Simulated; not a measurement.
# linear Sn chain: one bond drawn out, part 2 of 4

Wanted: the passage from contact to tunnelling in a linear Sn chain.

DFT PBE, plane waves, PAW; relaxation of a chain's period (the session's first sound run).

So far. Step 2 (Relaxing the period): The cell's length comes to 2.787 Å with no moment.

### Step 3. Bands of the perfect wire

This step: DFT PBE, plane waves, PAW; channels and complex bands of a perfect chain.

At the relaxed period the Bloch states of the perfect chain are found at each energy: those that move forward count the open channels, and those that decay describe how a disturbance dies away inside the wire itself. An energy step of 0.035 eV is under the 0.039 eV that the program asks for its thermal average at 300 K.

File input.yaml:

```yaml
crystal:
  lattice:
    - [7.5, 0.0, 0.0]
    - [0.0, 7.5, 0.0]
    - [0.0, 0.0, 2.7874445503]
  atoms:
    - { symbol: Sn, position: [0.5, 0.5, 0.0] }
kpoints:
  mp_grid: { grid: [1, 1, 29] }
scf:
  occupations: { method: fermi_dirac, width: 0.05 }
hamiltonian:
  xc: pbe
output:
  transmission:
    e_range: [-2, 2]
    de: 0.035
    kmesh: [1, 1]
    reduced_basis: true
    leads: [[0, 0]]
```

Started as:

```
> dft run input.yaml --threads 4 --pin off --max-ram 8192MiB --backend cpu --events-out ev --progress --plain --runs-dir out
```

Numbers of over 12 decimals in the logs are rounded to 6 here.

Log:

```text
[...]
Crystal: 1 atoms, lattice volume = 156.794 Å³
Basis set: ecut = 420 eV, 3129 PW (Γ)
Bands: 11, of which v1, the nominal top of the filled ones, is band 7 counted from 1 (6 counted from 0)
Symmetry: 16 space group operations
[...]
k-points: 15 of 29
[...]
SCF iter   1: F=—  HF=-6022.832337 eV  |F-HF|=—  |Δ(HF+E_count)|=         —  Δρ=1.40e-3  dr2=4.59e-3  ethr=1.77e-3  ⟨swp⟩=6.0  Hψ=1175  notcnv=0
[...]
SCF iter   6: F=-6022.831583 eV  HF=-6022.831583 eV  |F-HF|=1.14e-9  |Δ(HF+E_count)|=   9.84e-8  Δρ=1.17e-6  dr2=1.17e-9  ethr=3.77e-10  ⟨swp⟩=2.0  Hψ=691  notcnv=0
SCF 1 converged in 6 iterations: F = -6022.831583 eV  dr2 = 1.17e-9
[...]
transmission: 4 of 24 steps passed
transmission: 8 of 24 steps passed
[...]
transmission: 24 of 24 steps passed
SCF converged after 6 iterations
Free energy (F): -6022.831583 eV
[...]
Internal energy: -6022.820303 eV  (E = F + TS)
E sigma→0 (E₀):  -6022.825943 eV
Entropy (-TS):   -0.011280 eV (-11.280 meV/atom)
Fermi energy:    -1.732806 eV
[...]
--- Band table (eV; the first three rows and the last of 15) ---
  k-point 0: bands = [... 3 lower, -22.8928, -22.8928, -9.9878, -2.5106, -2.5106, 1.2713, 2.6196, 4.0048]
  k-point 1: bands = [... 3 lower, -22.8961, -22.8961, -9.9648, -2.4848, -2.4848, 1.2937, 2.6421, 4.0268]
  k-point 2: bands = [... 3 lower, -22.9056, -22.9056, -9.8957, -2.4075, -2.4075, 1.3608, 2.7098, 4.0928]
  k-point 14: bands = [... 3 lower, -23.0137, -22.7250, -5.2873, -4.1607, 1.2939, 1.2939, 4.7280, 4.7280]
--- Transmission ---
  basis      : 497 plane waves across, 4 finite elements along
  points     : 1, standing for a mesh of 1 x 1
  filling    : by the input's occupations and mesh, since the crystals that have channels conduct as metals do. If one of these is a semiconductor, that mesh has misplaced its level
  energies   : 115 from -2.000000 to 1.990000 eV about the Fermi level, 0.035000 eV apart; the leads are filled to 0.000000 eV, and channels, transmission and decay are at -0.005000 eV
  crystal 0  : Sn1, at the sites [0, 0], period 2.7874 Å: whole cells are its period
    offset         : up to 0.0000 Å between an atom of the period and one for which it stands
    filled         : 9.5 meV over the level at which it is neutral
    channels       : 3.000000e0 a spin
    conductance    : 4.1323e14 S/m² at 300 K; may be off by some 0.0 % by where its bands' edges are placed, 0.0 % from the distance to neutral
```

Run time: 9.2 s. Hardware: 4 threads of Arm Neoverse V1, shared host; peak memory 0.46 GiB.

In the SCF lines HF is the Harris–Foulkes energy and dr2 the Hartree energy of the density residual, in eV; the loop may stop once dr2 is under the threshold and the program's other checks hold. Hψ counts applications of the Hamiltonian.

Numbers from this step:

- energy at zero smearing: -6022.8259 eV
- channels at the energy nearest the Fermi level, one spin: 3
- conductance of the lead as this run defines it: 3.000 G₀
- band gap: 0 eV

Table of open channels of the lead, one spin by energy, zero at the Fermi level:

energy (eV), open channels of the lead, one spin and a bar from the least value:
```
   -2.000       1.00 
   -1.895       1.00 
   -1.790       1.00 
   -1.685       1.00 
   -1.615       1.00 
   -1.510       1.00 
   -1.405       1.00 
   -1.300       1.00 
   -1.195       1.00 
   -1.090       1.00 
   -0.985       1.00 
   -0.915       1.00 
   -0.810       1.00 
   -0.705       3.00 ##############################
   -0.600       3.00 ##############################
   -0.495       3.00 ##############################
   -0.390       3.00 ##############################
   -0.285       3.00 ##############################
   -0.215       3.00 ##############################
   -0.110       3.00 ##############################
   -0.005       3.00 ##############################
    0.100       3.00 ##############################
    0.205       3.00 ##############################
    0.310       3.00 ##############################
    0.415       3.00 ##############################
    0.485       3.00 ##############################
    0.590       3.00 ##############################
    0.695       3.00 ##############################
    0.800       3.00 ##############################
    0.905       3.00 ##############################
    1.010       3.00 ##############################
    1.115       3.00 ##############################
    1.185       3.00 ##############################
    1.290       3.00 ##############################
    1.395       3.00 ##############################
    1.500       3.00 ##############################
    1.605       3.00 ##############################
    1.710       3.00 ##############################
    1.815       3.00 ##############################
    1.885       3.00 ##############################
```

The slowest values at each energy, most degenerate partners merged, listed up to 1.5 1/Å. The Im kz of the slowest decaying states by energy, zero at the Fermi level:

| energy (eV) | decay 1 (Å⁻¹) | decay 2 (Å⁻¹) | decay 3 (Å⁻¹) | decay 4 (Å⁻¹) |
| --- | --- | --- | --- | --- |
| -2.000 | 0.526 | 1.16 | 1.31 | 1.42 |
| -1.790 | 0.480 | 1.14 | 1.28 | 1.41 |
| -1.615 | 0.437 | 1.12 | 1.26 | 1.39 |
| -1.405 | 0.380 | 1.09 | 1.24 | 1.38 |
| -1.195 | 0.310 | 1.06 | 1.22 | 1.36 |
| -0.985 | 0.219 | 1.04 | 1.20 | 1.34 |
| -0.810 | 0.0865 | 1.01 | 1.18 | 1.32 |
| -0.600 | 0.986 | 1.15 | 1.31 | 1.32 |
| -0.390 | 0.957 | 1.13 | 1.29 | 1.30 |
| -0.215 | 0.932 | 1.11 | 1.27 | 1.28 |
| -0.005 | 0.901 | 1.08 | 1.25 | 1.26 |
| 0.205 | 0.869 | 1.05 | 1.23 | 1.23 |
| 0.415 | 0.836 | 1.03 | 1.21 | 1.21 |
| 0.590 | 0.807 | 1.00 | 1.19 | 1.19 |
| 0.800 | 0.771 | 0.976 | 1.17 | 1.17 |
| 1.010 | 0.733 | 0.946 | 1.14 | 1.15 |
| 1.185 | 0.700 | 0.921 | 1.12 | 1.13 |
| 1.395 | 0.659 | 0.890 | 1.09 | 1.11 |
| 1.605 | 0.614 | 0.858 | 1.07 | 1.08 |
| 1.815 | 0.566 | 0.825 | 1.04 | 1.06 |

By hand: the program gives 4.1323 × 10^14 S/m² over the cell's cross-section of 56.25 Å² = 5.625 × 10^-19 m², so one cell conducts 2.324 × 10^-4 S. Divided by G0 = 2e²/h = 7.748 × 10^-5 S this is 3.00 G0, a resistance of 4.30 kΩ.

At the computed energy nearest the Fermi level there are 3 channels a spin, and the thermal average gives 3.00 G₀.

### Step 4. The open system, stretch of the bond -0.2 Å

This step: DFT PBE, plane waves, PAW; transmission of a junction in a chain.

System of this step: linear Sn chain. The cell holds 12 atoms: 12 Sn. Its edges and angles: a = 7.500 Å, b = 7.500 Å, c = 33.249 Å, α = 90.0°, β = 90.0°, γ = 90.0°. Vacuum lies along a and b. The structure's axis is c.

The cell is now read as a scatterer between two semi-infinite leads, named by two sites one period apart. The scattering states in its self-consistent potential are matched to the leads' states at each energy. One point across is taken, as for a wire in vacuum.

File input.yaml:

```yaml
crystal:
  lattice:
    - [7.5, 0.0, 0.0]
    - [0.0, 7.5, 0.0]
    - [0.0, 0.0, 33.2493346034]
  atoms:
    - { symbol: Sn, position: [0.5, 0.5, 0.0] }
    - { symbol: Sn, position: [0.5, 0.5, 0.083834596] }
    - { symbol: Sn, position: [0.5, 0.5, 0.167669193] }
    - { symbol: Sn, position: [0.5, 0.5, 0.251503789] }
    - { symbol: Sn, position: [0.5, 0.5, 0.335338386] }
    - { symbol: Sn, position: [0.5, 0.5, 0.419172982] }
    - { symbol: Sn, position: [0.5, 0.5, 0.496992421] }
    - { symbol: Sn, position: [0.5, 0.5, 0.580827018] }
    - { symbol: Sn, position: [0.5, 0.5, 0.664661614] }
    - { symbol: Sn, position: [0.5, 0.5, 0.748496211] }
    - { symbol: Sn, position: [0.5, 0.5, 0.832330807] }
    - { symbol: Sn, position: [0.5, 0.5, 0.916165404] }
kpoints:
  mp_grid: { grid: [1, 1, 4] }
scf:
  occupations: { method: fermi_dirac, width: 0.05 }
hamiltonian:
  xc: pbe
output:
  transmission:
    e_range: [-2, 2]
    de: 0.035
    kmesh: [1, 1]
    reduced_basis: true
    leads: [[11, 0]]
  dos: { projected: true, e_range: [-4, 3] }
  write_potential: true
  write_density: true
  volumetric_format: npy
```

Log:

```text
[...]
Crystal: 12 atoms, lattice volume = 1870.275 Å³
Basis set: ecut = 420 eV, 36583 PW (Γ)
Bands: 101, of which v1, the nominal top of the filled ones, is band 84 counted from 1 (83 counted from 0)
Symmetry: 16 space group operations
[...]
k-points: 3 of 4
[...]
SCF iter   1: F=—  HF=-72273.993769 eV  |F-HF|=—  |Δ(HF+E_count)|=         —  Δρ=1.54e-3  dr2=8.75e-2  ethr=1.77e-3  ⟨swp⟩=6.3  Hψ=1090  notcnv=0  defer=2
[...]
SCF iter   7: F=-72273.981305 eV  HF=-72273.981305 eV  |F-HF|=2.25e-8  |Δ(HF+E_count)|=   3.18e-7  Δρ=1.70e-6  dr2=7.51e-8  ethr=5.95e-11  ⟨swp⟩=8.7  Hψ=1154  notcnv=0
SCF 1 converged in 7 iterations: F = -72273.981305 eV  dr2 = 7.51e-8
[...]
transmission: 42 of 252 steps passed
transmission: 84 of 252 steps passed
[...]
transmission: 252 of 252 steps passed
WARN: The output density's exchange-correlation potential varies sharply where the density is thin. Do not read a vacuum level from v_tot or v_xc, or from such a field of the output density. On a cell that repeats whose density bears no net charge and no dipole along the vacuum's axis use v_es (v_loc + v_h of the components); under efield.dipole_correction with no amplitude use v_es + v_field, which holds any externa [...]
SCF converged after 7 iterations
Free energy (F): -72273.981305 eV
[...]
Internal energy: -72273.874608 eV  (E = F + TS)
E sigma→0 (E₀):  -72273.927957 eV
Entropy (-TS):   -0.106697 eV (-8.891 meV/atom)
Fermi energy:    -1.732124 eV
[...]
--- Band table (eV) ---
  k-point 0: bands = [... 80 lower, -2.3585, -1.9438, -1.9438, -1.9111, -1.9111, -1.2312, -1.2312, -1.1750, ... 13 higher]
  k-point 1: bands = [... 80 lower, -2.1198, -2.0666, -2.0666, -1.7708, -1.7708, -1.4086, -1.4086, -0.9840, ... 13 higher]
  k-point 2: bands = [... 80 lower, -2.1704, -2.1704, -1.6154, -1.6154, -1.6002, -1.5796, -1.5796, -1.5113, ... 13 higher]
--- Transmission ---
  basis      : 497 plane waves across, 42 finite elements along
  points     : 1, standing for a mesh of 1 x 1
[...]
crystal 0  : Sn1, at the sites [11, 0], period 2.7874 Å, over 33.45 Å; its Hamiltonian steps by up to 5.3 meV
[...]
filled         : 12.3 meV over the level at which it is neutral
    channels       : 3.000000e0 a spin
[...]
junction   : crystal 0 to crystal 0, -0.70 to 29.77 Å
    transmission   : 2.940176e0 a spin
    error estimate : 6.007831e-4 a spin from the reduction of the transverse basis, at the most 2.446663e-3 at -0.635000 eV
    conductance    : 4.0492e14 S/m² at 300 K (4.0492e14 on every other energy)
    error estimate : 0.0 % from the energy spacing and 0.0 % from band edges of the leads and from resonances (wavevectors taken as independent; lower de), 0.0 % from the reduction of the transverse basis, 0.0 % from the steps of its leads' Hamiltonians or their offsets (lay more layers), 0.0 % from the distance to neutral
    resistance     : 4.9696e-5 Ω µm² beyond half of each lead's own
```

It took 42 s on 4 threads; peak memory 3 GiB.

This step gave:

```
energy at zero smearing                                      : -72273.9280 eV
transmission at the energy nearest the Fermi level, one spin : 2.940
step of the lead's Hamiltonian                               : 5.3 meV
conductance of the junction                                  : 2.940 G₀
```

The transmission, one spin by energy, zero at the Fermi level:

| energy (eV) | transmission, one spin |
| --- | --- |
| -2.000 | 0.985 |
| -1.895 | 0.984 |
| -1.790 | 0.984 |
| -1.685 | 0.984 |
| -1.615 | 0.984 |
| -1.510 | 0.984 |
| -1.405 | 0.984 |
| -1.300 | 0.984 |
| -1.195 | 0.984 |
| -1.090 | 0.984 |
| -0.985 | 0.985 |
| -0.915 | 0.985 |
| -0.810 | 0.985 |
| -0.705 | 2.47 |
| -0.600 | 2.75 |
| -0.495 | 2.84 |
| -0.390 | 2.88 |
| -0.285 | 2.91 |
| -0.215 | 2.92 |
| -0.110 | 2.94 |
| -0.005 | 2.94 |
| 0.030 | 2.94 |
| 0.100 | 2.94 |
| 0.205 | 2.93 |
| 0.310 | 2.92 |
| 0.415 | 2.91 |
| 0.485 | 2.90 |
| 0.590 | 2.89 |
| 0.695 | 2.89 |
| 0.800 | 2.88 |
| 0.905 | 2.88 |
| 1.010 | 2.87 |
| 1.115 | 2.87 |
| 1.185 | 2.87 |
| 1.290 | 2.87 |
| 1.395 | 2.87 |
| 1.500 | 2.87 |
| 1.605 | 2.87 |
| 1.710 | 2.87 |
| 1.815 | 2.87 |
| 1.885 | 2.87 |

Table of open channels of the lead, one spin by energy, zero at the Fermi level:

| energy (eV) | open channels of the lead, one spin |
| --- | --- |
| -2.00 | 1 |
| -1.90 | 1 |
| -1.79 | 1 |
| -1.69 | 1 |
| -1.58 | 1 |
| -1.48 | 1 |
| -1.37 | 1 |
| -1.23 | 1 |
| -1.12 | 1 |
| -1.02 | 1 |
| -0.92 | 1 |
| -0.81 | 1 |
| -0.70 | 3 |
| -0.60 | 3 |
| -0.49 | 3 |
| -0.39 | 3 |
| -0.28 | 3 |
| -0.18 | 3 |
| -0.07 | 3 |
| -0.01 | 3 |
| 0.07 | 3 |
| 0.17 | 3 |
| 0.28 | 3 |
| 0.38 | 3 |
| 0.48 | 3 |
| 0.59 | 3 |
| 0.69 | 3 |
| 0.80 | 3 |
| 0.91 | 3 |
| 1.01 | 3 |
| 1.11 | 3 |
| 1.22 | 3 |
| 1.36 | 3 |
| 1.47 | 3 |
| 1.57 | 3 |
| 1.68 | 3 |
| 1.78 | 3 |
| 1.89 | 3 |
| 1.99 | 3 |

Projected DOS an atom over height of the atomic layer and energy from the Fermi level. Layers: Sn Sn Sn Sn Sn Sn Sn Sn Sn Sn Sn Sn (hydrogen named only where alone); broadened by a Gaussian of 0.15 eV, since few k-points sample the long cell.

Values in states/eV, 22 rows by 12 columns, each cell a mean:
```
0.93 0.57 0.82 0.83 0.61 0.61 0.83 0.82 0.57 0.93 0.68 0.68
1.01 0.63 0.94 0.84 0.71 0.71 0.84 0.94 0.63 1.01 0.75 0.75
0.78 0.98 0.71 1.01 0.70 0.70 1.01 0.71 0.98 0.78 0.89 0.89
0.82 1.05 0.77 1.08 0.75 0.75 1.08 0.77 1.05 0.82 0.96 0.96
0.87 1.13 0.82 1.18 0.79 0.79 1.18 0.82 1.13 0.87 1.03 1.03
1.15 1.05 1.02 1.22 0.88 0.88 1.22 1.02 1.05 1.15 1.04 1.04
1.37 1.09 1.45 1.30 1.02 1.02 1.30 1.45 1.09 1.37 1.24 1.24
1.56 1.78 1.90 1.45 1.32 1.32 1.45 1.90 1.78 1.56 1.70 1.70
2.30 2.31 2.03 1.89 2.26 2.26 1.89 2.03 2.31 2.30 2.19 2.19
1.30 1.26 1.26 1.51 2.00 2.00 1.51 1.26 1.26 1.30 1.31 1.31
0.28 0.27 0.29 0.35 0.43 0.43 0.35 0.29 0.27 0.28 0.29 0.29
0.18 0.17 0.16 0.17 0.17 0.17 0.17 0.16 0.17 0.18 0.20 0.20
0.20 0.18 0.16 0.15 0.14 0.14 0.15 0.16 0.18 0.20 0.21 0.21
0.17 0.16 0.15 0.15 0.14 0.14 0.15 0.15 0.16 0.17 0.17 0.17
0.17 0.19 0.20 0.22 0.21 0.21 0.22 0.20 0.19 0.17 0.16 0.16
0.24 0.25 0.26 0.27 0.25 0.25 0.27 0.26 0.25 0.24 0.23 0.23
0.15 0.15 0.15 0.16 0.14 0.14 0.16 0.15 0.15 0.15 0.15 0.15
0.02 0.02 0.02 0.02 0.02 0.02 0.02 0.02 0.02 0.02 0.02 0.02
0.04 0.04 0.04 0.04 0.04 0.04 0.04 0.04 0.04 0.04 0.04 0.04
0.20 0.21 0.22 0.23 0.24 0.24 0.23 0.22 0.21 0.20 0.19 0.19
0.24 0.25 0.28 0.30 0.33 0.33 0.30 0.28 0.25 0.24 0.23 0.23
0.14 0.15 0.18 0.20 0.22 0.22 0.20 0.18 0.15 0.14 0.13 0.13
```
Columns: height of the atomic layer (Å) from 2.79 to 33.2; rows upwards: energy from the Fermi level (eV) from -3.98 to 1.47.

By hand: the program gives 4.0492 × 10^14 S/m² over the cell's cross-section of 56.25 Å² = 5.625 × 10^-19 m², so one cell conducts 2.278 × 10^-4 S. Divided by G0 = 2e²/h = 7.748 × 10^-5 S this is 2.94 G0, a resistance of 4.39 kΩ.

The conductance is 2.94 G₀, with 3 channels a spin open in the lead. The lead's Hamiltonian steps by 5.3 meV, which the program lets pass, though it counts in the error estimate.

### Step 5. Transmission, stretch of the bond 0.3 Å

The bond is now opened by 0.3 Å, the other bonds kept.

The cell differs from the one that the last finished run ended in (c 33.249 → 33.749 Å).

input.yaml, the sections that differ from step 4:

```yaml
crystal:
  lattice:
    - [7.5, 0.0, 0.0]
    - [0.0, 7.5, 0.0]
    - [0.0, 0.0, 33.7493346034]
  atoms:
    - { symbol: Sn, position: [0.5, 0.5, 0.0] }
    - { symbol: Sn, position: [0.5, 0.5, 0.082592578] }
    - { symbol: Sn, position: [0.5, 0.5, 0.165185156] }
    - { symbol: Sn, position: [0.5, 0.5, 0.247777734] }
    - { symbol: Sn, position: [0.5, 0.5, 0.330370312] }
    - { symbol: Sn, position: [0.5, 0.5, 0.41296289] }
    - { symbol: Sn, position: [0.5, 0.5, 0.504444532] }
    - { symbol: Sn, position: [0.5, 0.5, 0.58703711] }
    - { symbol: Sn, position: [0.5, 0.5, 0.669629688] }
    - { symbol: Sn, position: [0.5, 0.5, 0.752222266] }
    - { symbol: Sn, position: [0.5, 0.5, 0.834814844] }
    - { symbol: Sn, position: [0.5, 0.5, 0.917407422] }
# kpoints, scf, hamiltonian, output: as in step 4
```

Log:

```text
[...]
Crystal: 12 atoms, lattice volume = 1898.400 Å³
Basis set: ecut = 420 eV, 37137 PW (Γ)
Bands: 101, of which v1, the nominal top of the filled ones, is band 84 counted from 1 (83 counted from 0)
Symmetry: 16 space group operations
[...]
k-points: 3 of 4
[...]
SCF iter   1: F=—  HF=-72273.909090 eV  |F-HF|=—  |Δ(HF+E_count)|=         —  Δρ=1.49e-3  dr2=1.17e-1  ethr=1.77e-3  ⟨swp⟩=6.3  Hψ=1107  notcnv=0
[...]
SCF iter   8: F=-72273.898942 eV  HF=-72273.898942 eV  |F-HF|=3.67e-9  |Δ(HF+E_count)|=   1.06e-8  Δρ=6.64e-7  dr2=1.77e-8  ethr=5.95e-11  ⟨swp⟩=9.0  Hψ=868  notcnv=0
SCF 1 converged in 8 iterations: F = -72273.898942 eV  dr2 = 1.77e-8
[...]
transmission: 43 of 258 steps passed
transmission: 86 of 258 steps passed
[...]
transmission: 258 of 258 steps passed
[...]
SCF converged after 8 iterations
Free energy (F): -72273.898942 eV
[...]
Internal energy: -72273.767222 eV  (E = F + TS)
E sigma→0 (E₀):  -72273.833082 eV
Entropy (-TS):   -0.131720 eV (-10.977 meV/atom)
Fermi energy:    -1.749368 eV
[...]
--- Band table (eV) ---
  k-point 0: bands = [... 80 lower, -2.3213, -1.9379, -1.9379, -1.8901, -1.8901, -1.2621, -1.2621, -1.1767, ... 13 higher]
  k-point 1: bands = [... 80 lower, -2.2386, -2.0472, -2.0472, -1.7641, -1.7641, -1.4174, -1.4174, -1.1362, ... 13 higher]
  k-point 2: bands = [... 80 lower, -2.1389, -2.1389, -1.7653, -1.6289, -1.6262, -1.6262, -1.5697, -1.5697, ... 13 higher]
--- Transmission ---
  basis      : 497 plane waves across, 43 finite elements along
  points     : 1, standing for a mesh of 1 x 1
[...]
filled         : 3.2 meV over the level at which it is neutral
    channels       : 3.000000e0 a spin
[...]
junction   : crystal 0 to crystal 0, -0.70 to 30.27 Å
    transmission   : 2.845831e0 a spin
[...]
conductance    : 3.9182e14 S/m² at 300 K (3.9181e14 on every other energy)
[...]
resistance     : 1.3226e-4 Ω µm² beyond half of each lead's own
```

Wall time 44 s (4 threads); peak memory 3.1 GiB.

This step gave:

```
energy at zero smearing                                      : -72273.8331 eV
transmission at the energy nearest the Fermi level, one spin : 2.846
step of the lead's Hamiltonian                               : 12.5 meV
conductance of the junction                                  : 2.845 G₀
```

The transmission, one spin by energy, zero at the Fermi level:

| energy (eV) | transmission, one spin |
| --- | --- |
| -2.00 | 0.947 |
| -1.90 | 0.948 |
| -1.79 | 0.948 |
| -1.69 | 0.949 |
| -1.58 | 0.950 |
| -1.48 | 0.950 |
| -1.37 | 0.952 |
| -1.23 | 0.953 |
| -1.12 | 0.954 |
| -1.02 | 0.956 |
| -0.92 | 0.957 |
| -0.81 | 0.958 |
| -0.70 | 1.91 |
| -0.60 | 2.38 |
| -0.49 | 2.60 |
| -0.39 | 2.71 |
| -0.28 | 2.78 |
| -0.18 | 2.82 |
| -0.07 | 2.84 |
| -0.01 | 2.85 |
| 0.07 | 2.84 |
| 0.17 | 2.83 |
| 0.28 | 2.81 |
| 0.38 | 2.79 |
| 0.48 | 2.76 |
| 0.59 | 2.74 |
| 0.69 | 2.73 |
| 0.80 | 2.71 |
| 0.91 | 2.71 |
| 1.01 | 2.70 |
| 1.11 | 2.70 |
| 1.22 | 2.70 |
| 1.36 | 2.70 |
| 1.47 | 2.71 |
| 1.57 | 2.71 |
| 1.68 | 2.71 |
| 1.78 | 2.71 |
| 1.89 | 2.71 |
| 1.99 | 2.70 |

Projected DOS an atom over height of the atomic layer and energy from the Fermi level. Layers: Sn Sn Sn Sn Sn Sn Sn Sn Sn Sn Sn Sn (hydrogen named only where alone); broadened by a Gaussian of 0.15 eV, since few k-points sample the long cell.

Ten even steps from '_' (0.01 states/eV) to '@' (2.55 states/eV), each cell a mean:
```
::::--::::----::::--::::
--::==::--------::==::--
----::--::====::--::----
--==::==::====::==::==--
--==--==--++++--==--==--
==--====--++++--====--==
====++==++****++==++====
****++**%%####%%**++****
@@%%@@@@@@####@@@@@@%%@@
========--::::--========
________________________
________________________
________________________
________________________
________________________
........__....__........
________________________
________________________
________________________
________________________
........................
......____________......
```
Columns: height of the atomic layer (Å) from 0 to 31.0 (not evenly spaced); rows upwards: energy from the Fermi level (eV) from -3.98 to 1.47.

The conductance is 2.84 G₀, with 3 channels a spin open in the lead. The conductance is 0.97 times that of the last run that gave one. The lead's Hamiltonian steps by 12.5 meV, which the program lets pass, though it counts in the error estimate.

[end of part 2 of 4]

[Logs are printed without paths, hosts, clocks, repeated set-up lines and the standing remarks that a program may print on its own settings, such as how far it seeks lower states.]

[Hosts, paths, dates, database ids (printed as entryN), source tags and the programs' standing remarks are cut or masked in the printed files.]
